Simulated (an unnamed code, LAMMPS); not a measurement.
# Relaxing amorphous ZrO2 at 4.89 g/cm^3 (84 atoms), part 2 of 2

How does amorphous ZrO2 at 4.89 g/cm^3 (84 atoms) relax, and what do bonds, charges and levels look like afterwards?

unnamed code; Kohn-Sham DFT, PBE, PAW (set soft_2), plane waves.

The cell: 28 Zr and 56 O. The quench rate of 50 K/ps is orders of magnitude faster than experiment. The starting topology of bonds comes from the classical model. Only the Γ point is sampled in the main run, in a cell whose shortest periodic width is 11 Å.

So far. Step 4 (Relaxation): The relaxation changed the energy by -23.5 meV/atom, and atoms moved by 0.17 Å r.m.s., 0.56 Å at most. Step 7 (K-mesh 2×2×2): Forces differ from those of the single point at the relaxed geometry by 15 meV/Å r.m.s.; the energy by -1.0 meV/atom and the gap by -0.052 eV. It took 4.3 min and 10 cycles; the reference's time can't be set against it, since the two runs asked for unlike analyses.

### 8. Functional HSE06

HSE06 mixes in a quarter of exact exchange at short range, which counters self-interaction, at a higher cost.

This step: Kohn-Sham DFT, HSE06, PAW (set soft_2), plane waves (unnamed code).

Input file input.yaml:

```yaml
crystal:
  lattice:
    - [10.5436, 0.0, 0.0]
    - [0.0, 10.5436, 0.0]
    - [0.0, 0.0, 10.5436]
  atoms:
    [... the 84 atom lines of step 6 ...]
kpoints:
  mp_grid: { grid: [1, 1, 1] }
hamiltonian:
  xc: hse06
scf:
  occupations: { method: fermi_dirac, width: 0.025 }
output:
  forces: true
  stress: true
  populations: true
  dos:
    method: { smearing: { sigma: 0.08 } }
    de: 0.05
    projected: { site_lists: { O: [O], Zr: [Zr] } }
  eigenvalues: true
```

Run with:

```
$ dft run input.yaml --threads 4 --pin off --max-ram 8192MiB --backend cpu --events-out ev --progress --plain --runs-dir out
```

It took 7.4 min on 4 threads of Arm Neoverse V1, shared host; peak memory 4.2 GiB.

The program notes that the exchange threshold is loose for the stress and the SCF threshold is loose for the stress.

Geometry and reference: those of the single point at the relaxed geometry.

Forces differ from those of the single point at the relaxed geometry by 106 meV/Å r.m.s.; the pressure by -5.1 GPa and the gap by +1.5 eV. It took 7.4 min and 20 cycles; the reference's time can't be set against it, since the two runs asked for unlike analyses.

Numbers from this run:

```yaml
free_energy: -149116.1479 eV
free_energy_per_atom: -1775.1922 eV/atom
scf_cycles: 20
pressure: -10.69 GPa
r_m_s_force_component: 0.106 eV/Å
longest_force: 0.4023 eV/Å
fermi_energy: 9.426 eV
spacing_of_highest_filled_and_lowest_empty_level: 4.918 eV
spilling_of_the_projection: 0.005044
```

Length of the force by element and coordination:

```csv
element,coordination,atoms,mean length of the force (eV/Å),spread,least,most
O,all,56,0.179,0.0785,0.0088,0.402
O,2,4,0.197,0.0828,0.0971,0.323
O,3,45,0.183,0.0792,0.0088,0.402
O,4,7,0.141,0.0584,0.0689,0.230
Zr,all,28,0.151,0.0461,0.0662,0.226
Zr,5,4,0.173,0.045,0.0993,0.211
Zr,6,17,0.155,0.0445,0.0893,0.226
Zr,7,7,0.129,0.0417,0.0662,0.209
```

Löwdin charges by element and coordination (they lack the spilled electrons, 0.040 e an atom on average):

```csv
element,coordination,atoms,mean charge (e),spread,least,most
O,all,56,-0.756,0.0271,-0.821,-0.708
O,2,4,-0.735,0.0187,-0.761,-0.714
O,3,45,-0.755,0.025,-0.807,-0.708
O,4,7,-0.778,0.03,-0.821,-0.742
Zr,all,28,1.63,0.0271,1.58,1.67
Zr,5,4,1.62,0.0203,1.59,1.64
Zr,6,17,1.63,0.0278,1.58,1.67
Zr,7,7,1.64,0.0266,1.60,1.66
```

States in the cell by windows of 1 eV, zero at the Fermi level; the larger projections on atomic orbitals stand beside the total:

```csv
from (eV),to (eV),total,O p,Zr d
-18,-8,0.0,0.0,0.0
-8,-7,13.1,9.2,3.1
-7,-6,73.6,52.7,17.5
-6,-5,70.5,54.7,12.5
-5,-4,76.4,65.2,8.0
-4,-3,80.3,73.6,4.4
-3,-2,22.2,21.0,0.8
-2,2,0.0,0.0,0.0
2,3,14.8,1.2,12.7
3,4,62.6,5.6,53.0
4,5,66.3,8.7,51.6
```

Between -26 and -18 eV lie 112 more states.

The stored curve holds about 448 of the 672 electrons; the rest, give or take the few that broadening carries across the Fermi level, lie in deeper levels below its range.

The levels nearest the highest filled one (over half full), pooled over k-points and spins:

```csv
level less the highest filled one (eV),occupation
-0.373,2
-0.277,2
-0.229,2
-0.187,2
-0.143,2
0,2
4.92,0
5.09,0
5.24,0
5.30,0
5.31,0
5.37,0
```

### 9. Functional r2SCAN (500 eV)

The meta-GGA r2SCAN uses the kinetic energy density as well as the density and its gradient. Besides, the cutoff goes from 420 to 500 eV.

This step: Kohn-Sham DFT, r2SCAN, PAW (set soft_2), plane waves (unnamed code).

input.yaml: that of step 8 with these lines changed.

```diff
@@ -10,3 +10,3 @@
 hamiltonian:
-  xc: hse06
+  xc: r2scan
 scf:
```

Wall time 69 s (4 threads); peak memory 3.3 GiB.

Geometry and reference: those of the single point at the relaxed geometry.

Forces differ from those of the single point at the relaxed geometry by 39 meV/Å r.m.s.; the pressure by -3.2 GPa and the gap by +0.44 eV. It took 69 s and 11 cycles; the reference's time can't be set against it, since the two runs asked for unlike analyses.

### 10. Functional PBEsol

PBEsol restores the gradient expansion of exchange for slowly varying densities and usually gives shorter bonds in solids than PBE.

This step: Kohn-Sham DFT, PBEsol, PAW (set soft_2), plane waves (unnamed code).

input.yaml: that of step 9 with these lines changed.

```diff
@@ -10,3 +10,3 @@
 hamiltonian:
-  xc: r2scan
+  xc: pbesol
 scf:
```

The job ended after 30 s (4 threads; peak memory 1.6 GiB; 1.8 min of CPU time).

Geometry and reference: those of the single point at the relaxed geometry.

Forces differ from those of the single point at the relaxed geometry by 63 meV/Å r.m.s.; the pressure by -5.0 GPa and the gap by -0.050 eV.

### 11. All settings compared

Each row is set against the single point at the relaxed geometry (Kohn-Sham DFT, PBE, PAW (set soft_2), plane waves; r.m.s. force component 0.00423 eV/Å). Energies are set beside the reference only for runs with its functional, potentials and electron count. Times are for 4 threads of Arm Neoverse V1, shared host. The reference's time includes grids, which some other runs skip.

```csv
run,"Δ force, r.m.s. (meV/Å)",Δ energy (meV/atom),Δ pressure (GPa),Δ gap (eV),cycles,time,host memory (GiB)
reference,-,-,-,-,10,27 s,1.6
k-mesh 2×2×2,15.3,-1.01,-0.0132,-0.0519,10,4.3 min,6.3
functional HSE06,106,-,-5.06,1.48,20,7.4 min,4.2
functional r2SCAN (500 eV),38.8,-,-3.17,0.436,11,69 s,3.3
functional PBEsol,63.1,-,-5.04,-0.0502,11,30 s,1.6
```

### 12. Outcome

```json
{
 "energy change in the relaxation": "-23.52 meV/atom",
 "r.m.s. displacement": "0.167 Å",
 "largest displacement": "0.563 Å",
 "free energy per atom": "-1774.5156 eV/atom",
 "pressure": "-5.637 GPa",
 "r.m.s. force component": "0.00423 eV/Å",
 "gap (highest filled to lowest empty level)": "3.438 eV",
 "wall time of the 7 DFT runs": "17 min"
}
```

What this shows: Relaxation lowers the energy by 23.5 meV/atom and moves atoms by 0.17 Å r.m.s.; the r.m.s. force component goes from 0.40 to 0.0042 eV/Å. By the final cutoffs 1 of 170 bonded pairs parted and 2 joined. From the first step to the last the energy fell by 1.976 eV, and the largest move was 0.56 Å (O46). The O-Zr bonds go from 2.167 Å (spread 0.111) to 2.170 Å (spread 0.136), and their number from 170 to 171. Counting bonds as in the table, 80 % of O atoms have 3 and 61 % of Zr atoms have 6 bonded neighbours. The highest filled and lowest empty levels differ by 3.44 eV (at Γ alone); a semilocal functional tends to put such gaps too low. In a disordered cell it changes from sample to sample, and tail or defect levels can set it.

Among the changes of functional, dispersion, potentials or spin set against this reference, functional HSE06 moves the forces most, by 106 meV/Å r.m.s. The gap changes by +1.48 eV with HSE06.

Caveats: The starting topology of bonds comes from the classical model; in DFT 1 of its 170 bonded pairs passed out of the cutoffs and 2 came within them. The pressure of -5.6 GPa shows the cell to be stretched for this functional.

[Logs are printed without paths, hosts, clocks, repeated set-up lines and the standing remarks that a program may print on its own settings, such as how far it seeks lower states.]

[Hosts, paths, dates, database ids (printed as entryN), source tags and the programs' standing remarks are cut or masked in the printed files.]
